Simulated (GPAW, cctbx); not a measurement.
# Pt under hydrostatic strain (PBE): the 111 structure factor

Question: how do the X-ray and electron structure factors of 111 follow the lattice constant, and does the bonding part keep its size?

Pt (Fm-3m, 4 atoms in the cube) is run at 7 fixed lattice constants; settings at the smallest: PBE, 600 eV, 13×13×13 k-points, Fermi–Dirac width 0.1 eV. All densities: GPAW, PBE, all-electron density rebuilt from PAW, static atoms, no spin–orbit coupling; “free” means superposed spherical PBE atoms. F and V are absolute values.

| a (Å) | d (Å) | F free (e) | F crystal (e) | ΔF (e) | V free (V) | V crystal (V) | Δρ at the bond midpoint (e/Å³) |
| --- | --- | --- | --- | --- | --- | --- | --- |
| 3.8112 | 2.2004 | 256.24 | 255.62 | -0.62 | 22.352 | 22.602 | +0.06 |
| 3.9224 | 2.2646 | 258.29 | 257.65 | -0.64 | 20.921 | 21.172 | +0.05 |
| 3.9700 | 2.2921 | 259.13 | 258.49 | -0.65 | 20.345 | 20.595 | +0.05 |
| 4.0216 | 2.3219 | 260.03 | 259.38 | -0.65 | 19.744 | 19.991 | +0.04 |
| 4.0732 | 2.3517 | 260.90 | 260.26 | -0.64 | 19.166 | 19.406 | +0.04 |
| 4.1288 | 2.3838 | 261.82 | 261.19 | -0.64 | 18.567 | 18.804 | +0.04 |

**Problem.** Fit |V(111)| of the crystal against a and predict it at a = 3.8708 Å.

Take x = a − 4. Least squares by hand for |V| = A + B·x, n = 6: Σx = -0.07280, Σy = 122.5700, Σx² = 0.064981, Σxy = -2.2538. B = (nΣxy − ΣxΣy)/(nΣx² − (Σx)²) = -11.9597, A = (Σy − BΣx)/n = 20.2832. Residuals: +0.061, -0.039, -0.047, -0.034, -0.002, +0.061 V.

At x = -0.1292 the line gives 21.828 V.

A parabola through the same points has an x² coefficient of +4.2877 (r.m.s. residual 0.001, against 0.045 for the line) and gives 21.823 V.

The withheld run gives 21.821 V: the line misses by +0.007 and the parabola by +0.002 V, on a range of 3.798 V across the series. The line's close hit is chance: its residuals are curved and cross zero near this point. Its full row: a (Å) 3.8708, d (Å) 2.2348, F free (e) 257.35, F crystal (e) 256.72, ΔF (e) -0.64, V free (V) 21.570, V crystal (V) 21.821, Δρ at the bond midpoint (e/Å³) +0.05.

|V| falls by 0.475 V, or 2.3 %, for each per cent of expansion. The bonding part ΔF goes from -0.62 e at the smallest cell to -0.64 e at the largest, nearly constant. In V it is worth +1.1 to +1.3 %.

Wall times in the study that this comes from, which may hold more runs than are used here (Pt), on shared hosts:

| program | run | level | atoms | k-mesh | cutoff | hardware | runs | wall time |
| --- | --- | --- | --- | --- | --- | --- | --- | --- |
| GPAW | SCF and density | PBE | 1 | 13×13×13 | 600 eV | 4 MPI ranks of Arm Neoverse V2 | 3 | 5.5 to 6.9 s each |
| cctbx | structure factors | – | – | – | – | 1 thread of Arm Neoverse V2 | 5 | 0.24 to 0.26 s each |
| GPAW | SCF and density | PBE | 1 | 13×13×13 | 600 eV | 4 MPI ranks of Arm Neoverse N1 | 2 | 10 to 11 s each |
| cctbx | structure factors | – | – | – | – | 1 thread of Arm Neoverse N1 | 2 | 0.45 s each |
| GPAW | SCF and density | PBE | 1 | 12×12×12 | 600 eV | 4 MPI ranks of Arm Neoverse V2 | 2 | 6.5 to 6.9 s each |

Each time is that of one step. Some steps read the files of earlier runs, which need not all be listed here.
